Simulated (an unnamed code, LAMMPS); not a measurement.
# Glassy 96B2O3-4CaO (mol %) (117 atoms) in motion, part 3 of 3

How do the atoms of glassy 96B2O3-4CaO (mol %) (117 atoms) move, and what local order do they keep?

unnamed code; Kohn-Sham DFT, PBEsol, PAW (set soft_2), plane waves.

The cell: 46 B, 1 Ca and 70 O. The quench rate of 1000 K/ps is orders of magnitude faster than experiment. The network of bonds at the start is that of the classical potential that made the cell. Sampling is at Γ alone, for a cell whose shortest periodic width is 11 Å.

So far, density (g/cm³): step 5 (distances and neighbours late in the run) 2.00.

## 6. Single point at the last frame

The last frame is solved once more, with the analyses that the dynamics left out.

File input.yaml:

```yaml
crystal:
  lattice:
    - [11.13139, 0.0, 0.0]
    - [0.0, 11.13139, 0.0]
    - [0.0, 0.0, 11.13139]
  atoms:
    - { symbol: B, position: [0.36069, 0.06105, 0.80289] }
    - { symbol: B, position: [0.02433, 0.08985, 0.66994] }
    - { symbol: B, position: [0.22283, 0.28911, 0.53795] }
    - { symbol: B, position: [0.83268, 0.34752, 0.71436] }
    - { symbol: B, position: [0.5043, 0.17536, 0.25086] }
    - { symbol: B, position: [0.28595, 0.24227, 0.23177] }
    - { symbol: B, position: [0.28101, 0.43793, 0.69649] }
    - { symbol: B, position: [0.62951, 0.55235, 0.55379] }
    - { symbol: B, position: [0.72735, 0.43149, 0.89414] }
    - { symbol: B, position: [0.61651, 0.59957, 0.79015] }
    - { symbol: B, position: [0.24948, 0.72163, 0.51835] }
    - { symbol: B, position: [0.63093, 0.86791, 0.35206] }
    - { symbol: B, position: [0.52207, 0.98438, 0.4814] }
    - { symbol: B, position: [0.38217, 0.89033, 0.62453] }
    - { symbol: B, position: [0.91689, 0.8051, 0.9967] }
    - { symbol: B, position: [0.99592, 0.16764, 0.05262] }
    - { symbol: B, position: [0.51903, 0.1805, 0.92706] }
    - { symbol: B, position: [0.70462, 0.88669, 0.02693] }
    - { symbol: B, position: [0.56906, 0.54141, 0.22673] }
    - { symbol: B, position: [0.06956, 0.84515, 0.28032] }
    - { symbol: B, position: [0.0088, 0.68876, 0.51659] }
    - { symbol: B, position: [0.14722, 0.07949, 0.89164] }
    - { symbol: B, position: [0.18837, 0.45453, 0.21552] }
    - { symbol: B, position: [0.94632, 0.52335, 0.65873] }
    - { symbol: B, position: [0.55519, 0.82729, 0.84849] }
    - { symbol: B, position: [0.33455, 0.11176, 0.47698] }
    - { symbol: B, position: [0.43473, 0.80991, 0.22207] }
    - { symbol: B, position: [0.95363, 0.46204, 0.24567] }
    - { symbol: B, position: [0.70821, 0.16453, 0.34389] }
    - { symbol: B, position: [0.36171, 0.81523, 0.0071] }
    - { symbol: B, position: [0.19314, 0.04428, 0.30629] }
    - { symbol: B, position: [0.13996, 0.85949, 0.99741] }
    - { symbol: B, position: [0.58494, 0.0613, 0.11032] }
    - { symbol: B, position: [0.42843, 0.59151, 0.42029] }
    - { symbol: B, position: [0.75789, 0.53546, 0.36054] }
    - { symbol: B, position: [0.23157, 0.68387, 0.21644] }
    - { symbol: B, position: [0.68534, 0.97307, 0.71771] }
    - { symbol: B, position: [0.91379, 0.14214, 0.26901] }
    - { symbol: B, position: [0.91548, 0.90946, 0.7076] }
    - { symbol: B, position: [0.86993, 0.80872, 0.37779] }
    - { symbol: B, position: [0.86063, 0.33342, 0.05855] }
    - { symbol: B, position: [0.41324, 0.36848, 0.84594] }
    - { symbol: B, position: [0.9124, 0.7037, 0.79718] }
    - { symbol: B, position: [0.74092, 0.16918, 0.57902] }
    - { symbol: B, position: [0.05104, 0.19678, 0.47228] }
    - { symbol: B, position: [0.52478, 0.49083, 0.98759] }
    - { symbol: Ca, position: [0.24061, 0.72322, 0.78076] }
    - { symbol: O, position: [0.01077, 0.57689, 0.56514] }
    - { symbol: O, position: [0.23316, 0.77654, 0.02188] }
    - { symbol: O, position: [0.99057, 0.15692, 0.37125] }
    - { symbol: O, position: [0.12984, 0.28446, 0.44356] }
    - { symbol: O, position: [0.46207, 0.09404, 0.48847] }
    - { symbol: O, position: [0.81521, 0.8419, 0.05835] }
    - { symbol: O, position: [0.07701, 0.09473, 0.77817] }
    - { symbol: O, position: [0.40334, 0.81537, 0.89123] }
    - { symbol: O, position: [0.52373, 0.50726, 0.10337] }
    - { symbol: O, position: [0.29649, 0.79222, 0.60601] }
    - { symbol: O, position: [0.60454, 0.20353, 0.31242] }
    - { symbol: O, position: [0.63696, 0.53175, 0.90485] }
    - { symbol: O, position: [0.75191, 0.16561, 0.46426] }
    - { symbol: O, position: [0.74258, 0.80221, 0.34865] }
    - { symbol: O, position: [0.34153, 0.33923, 0.75199] }
    - { symbol: O, position: [0.68953, 0.54979, 0.25708] }
    - { symbol: O, position: [0.95284, 0.86989, 0.31005] }
    - { symbol: O, position: [0.90356, 0.23419, 0.00819] }
    - { symbol: O, position: [0.66729, 0.0763, 0.63959] }
    - { symbol: O, position: [0.14337, 0.94731, 0.25597] }
    - { symbol: O, position: [0.27273, 0.11948, 0.87012] }
    - { symbol: O, position: [0.32508, 0.65708, 0.43541] }
    - { symbol: O, position: [0.79591, 0.16595, 0.26564] }
    - { symbol: O, position: [0.22466, 0.39694, 0.59653] }
    - { symbol: O, position: [0.24409, 0.35175, 0.20119] }
    - { symbol: O, position: [0.60316, 0.15583, 0.02122] }
    - { symbol: O, position: [0.62192, 0.83601, 0.95132] }
    - { symbol: O, position: [0.03401, 0.173, 0.58567] }
    - { symbol: O, position: [0.80392, 0.94132, 0.75845] }
    - { symbol: O, position: [0.40526, 0.24287, 0.24523] }
    - { symbol: O, position: [0.25473, 0.04069, 0.41084] }
    [... 33 atom lines left out ...]
    - { symbol: O, position: [0.91276, 0.74689, 0.47189] }
    - { symbol: O, position: [0.76243, 0.3947, 0.9994] }
    - { symbol: O, position: [0.91629, 0.38909, 0.15686] }
    - { symbol: O, position: [0.11516, 0.7302, 0.27118] }
    - { symbol: O, position: [0.49627, 0.29482, 0.89306] }
    - { symbol: O, position: [0.92339, 0.40451, 0.65452] }
kpoints:
  mp_grid: { grid: [1, 1, 1] }
hamiltonian:
  xc: pbesol
scf:
  occupations: { method: fixed }
output:
  forces: true
  stress: true
  populations: intrinsic
  dos:
    method: { smearing: { sigma: 0.15 } }
    de: 0.1
    projected: { site_lists: { B: [B], Ca: [Ca], O: [O] } }
  eigenvalues: true
  write_density: true
  write_potential: true
  volumetric_format: npy
```

On the command line:

```bash
> dft run input.yaml --threads 4 --pin off --max-ram 8192MiB --backend cpu --events-out ev --progress --plain --runs-dir out
```

Numbers of over 12 decimals in the logs are rounded to 6 here.

The log of the run:

```text
[...]
Crystal: 117 atoms, lattice volume = 1379.267 Å³
Basis set: ecut = 420 eV, 26961 PW (Γ), exchange–correlation on 150×150×150 points (8 copies of the dense FFT grid, shifted against one another)
Bands: 401, of which v1, the nominal top of the filled ones, is band 284 counted from 1 (283 counted from 0)
Symmetry: 1 space group operations
[...]
k-points: 1
[...]
SCF iter   1: F=—  HF=-48157.926680 eV  |F-HF|=—  |Δ(HF+E_count)|=         —  Δρ=1.19e-2  dr2=1.54e0  ethr=1.77e-3  ⟨swp⟩=6.0  Hψ=1423  notcnv=0  defer=113
[...]
SCF iter  10: F=-48157.514967 eV  HF=-48157.514967 eV  |F-HF|=2.05e-8  |Δ(HF+E_count)|=   4.24e-8  Δρ=1.18e-6  dr2=2.20e-8  ethr=1.76e-11  ⟨swp⟩=23.0  Hψ=4334  notcnv=0
SCF 1 converged in 10 iterations: F = -48157.514967 eV  dr2 = 2.20e-8
[...]
WARN: The input density's exchange-correlation potential varies sharply where the density is thin. Do not read a vacuum level from v_tot or v_xc, or from such a field of the output density. On a cell that repeats whose density bears no net charge and no dipole along the vacuum's axis use v_es (v_loc + v_h of the components); [...]
SCF converged after 10 iterations
Free energy (F): -48157.514967 eV
[...]
Internal energy: -48157.514967 eV  (E = F + TS)
E sigma→0 (E₀):  -48157.514967 eV
Fermi energy:    2.158362 eV
[...]
--- Forces (eV/Å), atoms counted from 1 ---
  atom   1  B     -0.96295151     1.87505457     3.16746363
  atom   2  B      1.68857057    -1.49514931     1.92818465
  atom   3  B     -2.28392290     1.50989965    -0.87269374
  atom   4  B      1.77732532    -1.61621591    -4.99248514
  atom   5  B     -0.81828272     0.07944763     0.54510205
  atom   6  B     -1.04710360     0.15065533    -0.66875269
  atom   7  B     -0.10722933     0.79285056     1.11764541
  atom   8  B     -0.74276036    -0.82885269    -0.83617656
  atom   9  B     -0.85299815     1.37011509     2.37093299
  atom  10  B     -0.87936830     0.86661495    -1.03742629
  atom  11  B      0.19311361    -1.66281297    -2.81223156
  atom  12  B      3.28994397    -2.60872667    -1.17381920
  atom  13  B      0.50164524     3.16842448     0.03260182
  atom  14  B     -3.18082935     1.35741120     2.81995187
[...]
atom 116  O      1.39739336     0.01847045     1.18262779
  atom 117  O      0.92577606     1.08273143     0.40602716
  max |Σ_I F_I| component: 3.34e-5 eV/Å
--- Stress (GPa, compression-positive) ---
       -4.596489      -0.061136      -0.719138
       -0.061136       0.314604      -1.437383
       -0.719130      -1.437377      -0.376723
  P = ⅓ Tr σ = -1.5529 GPa (-15.529 kbar)
--- Band table (eV) ---
[...]
--- intrinsic populations: 117 sites ---
  site symbol       q [e]
     0      B      2.4015
     1      B      2.4109
     2      B      2.3546
[...]
116      O      6.4123
  spilling = -0.000000 (of n_electrons = 568.000000)
```

It took 28 s on 4 threads of Arm Neoverse V1, shared host; peak memory 1.8 GiB.

The program notes that the exchange-correlation potential is rough where the density is thin.

The run gave:

- free energy: -48157.5150 eV
- free energy per atom: -411.6027 eV/atom
- SCF cycles: 10
- pressure: -1.553 GPa
- r.m.s. force component: 1.491 eV/Å
- longest force: 6.651 eV/Å
- Fermi energy: 2.158 eV
- gap (highest filled to lowest empty level): 3.499 eV

Neighbours are counted within 1.83 Å (O-B), 2.83 Å (O-Ca), the cutoffs taken from the dynamics.

Length of the force by element and coordination:

```csv
element,coordination,atoms,mean length of the force (eV/Å),spread,least,most
B,all,46,2.69,1.17,0.720,5.54
B,3,44,2.76,1.14,0.902,5.54
B,4,2,1.11,0.387,0.720,1.49
Ca,all,1,1.95,0,1.95,1.95
O,all,70,2.10,1.01,0.240,6.65
O,2,66,2.10,1.03,0.240,6.65
O,3,4,2.20,0.543,1.50,3.02
```

Intrinsic-atomic-orbital charges by element and coordination:

```csv
element,coordination,atoms,mean charge (e),spread,least,most
B,all,46,0.624,0.0256,0.529,0.671
B,3,44,0.626,0.0243,0.529,0.671
B,4,2,0.579,0.0023,0.577,0.581
Ca,all,1,1.84,0,1.84,1.84
O,all,70,-0.436,0.0703,-0.937,-0.350
O,2,66,-0.433,0.0676,-0.937,-0.350
O,3,4,-0.495,0.0859,-0.575,-0.353
```

Density of states as counts of states in windows of 1 eV (from the Fermi level), total and the larger projections:

```csv
from (eV),to (eV),total,O p,B p
-14,-12,0.0,0.0,0.0
-12,-11,4.1,3.0,0.3
-11,-10,17.4,12.6,1.3
-10,-9,27.5,19.3,3.6
-9,-8,35.9,24.6,7.9
-8,-7,34.6,23.5,9.2
-7,-6,24.2,16.6,6.5
-6,-5,33.1,23.4,8.0
-5,-4,46.1,35.5,7.9
-4,-3,54.4,47.0,4.8
-3,-2,72.0,66.9,2.8
-2,-1,52.0,49.4,1.3
-1,0,17.6,16.8,0.4
0,1,1.0,1.0,0.0
1,3,0.0,0.0,0.0
3,4,5.7,0.8,3.4
4,5,17.3,2.8,10.9
```

With fixed occupations the program's Fermi level is the highest filled level; weight inside the gap is the broadening of levels at its edges.

Between -26 and -14 eV lie 146 more states.

The levels nearest the highest filled one (over half full), pooled over k-points and spins:

```csv
level less the highest filled one (eV),occupation
-0.846,2
-0.763,2
-0.625,2
-0.498,2
-0.213,2
0,2
3.50,0
3.79,0
3.97,0
4.08,0
4.44,0
4.54,0
```

Electrostatic potential energy in the bc plane at fractional x = 0.232, with atoms of B and Ca and O within 0.2 Å of it. With pseudopotentials it is smooth inside the atoms' cores, unlike the true potential.

Values in eV, 13 rows by 16 columns, each cell a mean:
```
  7   5   7   9   9   9   8   9   8   8   7   4  -8   1   5   7
  5 -15 -15   9   9   9   8   8   9   7   1  -7  -3   4   7   7
  7   4   5   9   9   8   6   6   2   0 -14 -41 -30   0   6   8
  8   9   9   9   9   6  -6 -11 -13 -11  -5 -26 -16   2   7   8
  8   8   8   7   4  -2 -25  -9   6   8   5   1   1   5   7   8
  7   7   5  -3 -31 -27 -32  -3   8   7  -1 -21 -10   4   7   7
  2   3   4   1 -22 -12   6   9   9   7  -3 -32 -15   5   8   8
-34 -19   5   6   6   6   8   8   8   8   6   4   5   7   8   4
-24 -14   4   6   6   7   7   6   7   8   7   6   8   8   8   3
-11 -14 -32 -14  -6 -12  -8 -12  -1  -3 -17 -21   3   8   8   4
  7   3 -15  -6  -6 -33 -24 -16 -23 -38 -25 -27   3   8   9   8
  9   9   9   8   7   6   6   6   4   1   5   4   1   6   7   8
  9   9   9   9   9   9   8   8   9   9   8  -4 -39 -14   5   8
```
Columns run along b (11.1 Å; values clipped at the 3rd and 97th percentile), rows up along c (11.1 Å). Atoms in or near the plane, at fractional coordinates: B at (0.29, 0.54), B at (0.72, 0.52), B at (0.68, 0.22), Ca at (0.72, 0.78), O at (0.78, 0.02), O at (0.40, 0.60), O at (0.35, 0.20), O at (0.57, 0.18).

Valence density in the bc plane at fractional x = 0.232, with atoms of B and Ca and O within 0.2 Å of it. It is the smooth field of the valence electrons, not physical close to the nuclei.

Ten steps, logarithmic in the rise over the least value, from '0' (0.0 e/Å³) to '9' (6.8 e/Å³), each cell a mean:
```
3222210000000000000002467643344
3345532000000000000001233322344
3468753100000000000001222111233
2367753100000001121136764200111
1234431000111123454358997310001
1112110001122235776568997310011
1000000001223445787446765210011
1000000001245544554322333321011
0000122223578853222111245531000
0001245544699963100112455532000
0012356654678752000124455421000
2222344554444321001234444210001
5654222344321100001234443100013
8985311222210000001233321000025
8985311111100000001122110000025
5664321111100000000111111000123
4455554322222211111222322111233
3457887545665433444444443211233
2357997557998655788753443211222
1135665446998545899754432100111
0012222124565334677543222110000
0000000001121111233212355421000
0000000000000000000013689752110
1000000000000000000013699853222
```
Columns run along b (11.1 Å), rows up along c (11.1 Å). Atoms in or near the plane, at fractional coordinates: B at (0.29, 0.54), B at (0.72, 0.52), B at (0.68, 0.22), Ca at (0.72, 0.78), O at (0.78, 0.02), O at (0.40, 0.60), O at (0.35, 0.20), O at (0.57, 0.18).

Mean intrinsic-atomic-orbital charges: B +0.62, Ca +1.84, O -0.44 e. The largest share in the top eV of filled states is O p (96 % of the projected weight), and in the lowest eV of empty states B p (64 % of the projected weight).

A closer look about O111, which bears the longest force: 8 atoms, nearest first, numbered in the order of the input, with positions taken from that point.

```csv
atom,x,y,z,distance (Å),bonds,intrinsic-atomic-orbital charge (e),Fx,Fy,Fz (eV/Å)
O111,0.00,0.00,0.00,0.00,2,-0.43,0.27,0.66,-6.61
B27,0.10,-0.53,1.18,1.30,3,0.60,-1.28,-1.25,1.91
B30,-0.71,-0.47,-1.21,1.49,3,0.62,-0.45,0.96,1.02
O105,-1.12,-1.11,1.48,2.16,2,-0.42,0.79,-0.56,0.53
O89,1.27,-0.47,1.96,2.38,2,-0.41,-2.03,-0.25,-0.38
O49,-2.14,-0.90,-1.05,2.55,3,-0.50,2.06,0.45,-0.48
O55,-0.25,-0.47,-2.50,2.56,3,-0.58,0.95,-0.03,1.16
O81,0.86,2.34,0.87,2.64,2,-0.43,-1.38,-0.41,0.90
```

The column of bonds counts only the pairs O-B within 1.83 Å, O-Ca within 2.83 Å; other neighbours, such as metal atoms beside each other in a compound, aren't counted, and periodic images can show an atom twice.

## 7. Outcome

```
mean temperature, second half                                : 906 K
temperature swing, second half                               : 55.81 K
mean pressure, second half                                   : -1.128 GPa
slope of the conserved energy against time, by least squares : 0.1174 meV/atom/ps
free energy per atom                                         : -411.6027 eV/atom
pressure                                                     : -1.553 GPa
r.m.s. force component                                       : 1.491 eV/Å
gap (highest filled to lowest empty level)             : 3.499 eV
wall time of the 3 DFT runs                                  : 42 min
```

What this shows: Over the second half of 264 fs the temperature averages 906 K, falling from about 966 to 869 K (means over the first and last quarter of that half). The conserved energy stays within 0.36 meV/atom, peak to peak. The count of bonds goes from 148 in the first frame to 144 in the last, by one set of cutoffs: 5 pairs passed out of them and 1 came within. The run spans 0.26 ps, too short for its means to be equilibrium values. Counting bonds as in the table, 96 % of B atoms have 3, all Ca atoms have 4 and 94 % of O atoms have 2 bonded neighbours. 97 % of the oxygens bridge two formers (B) and 1 % are non-bridging; 1 % join three. The highest filled and lowest empty levels differ by 3.50 eV (at Γ alone); a semilocal functional tends to put such gaps too low. In a disordered cell it changes from sample to sample, and tail or defect levels can set it.

Caveats: The network of bonds at the start is that of the classical potential that made the cell; in DFT 5 of its 148 bonded pairs passed out of the cutoffs and 1 came within them. The stress is far from hydrostatic: its diagonal is -4.6, 0.3, -0.4 GPa, compression counted positive. The pressure of -1.6 GPa is that of one thermal frame at a volume set beforehand, without the kinetic term.

[Logs are printed without paths, hosts, clocks, repeated set-up lines and the standing remarks that a program may print on its own settings, such as how far it seeks lower states.]

[Hosts, paths, dates, database ids (printed as entryN), source tags and the programs' standing remarks are cut or masked in the printed files.]
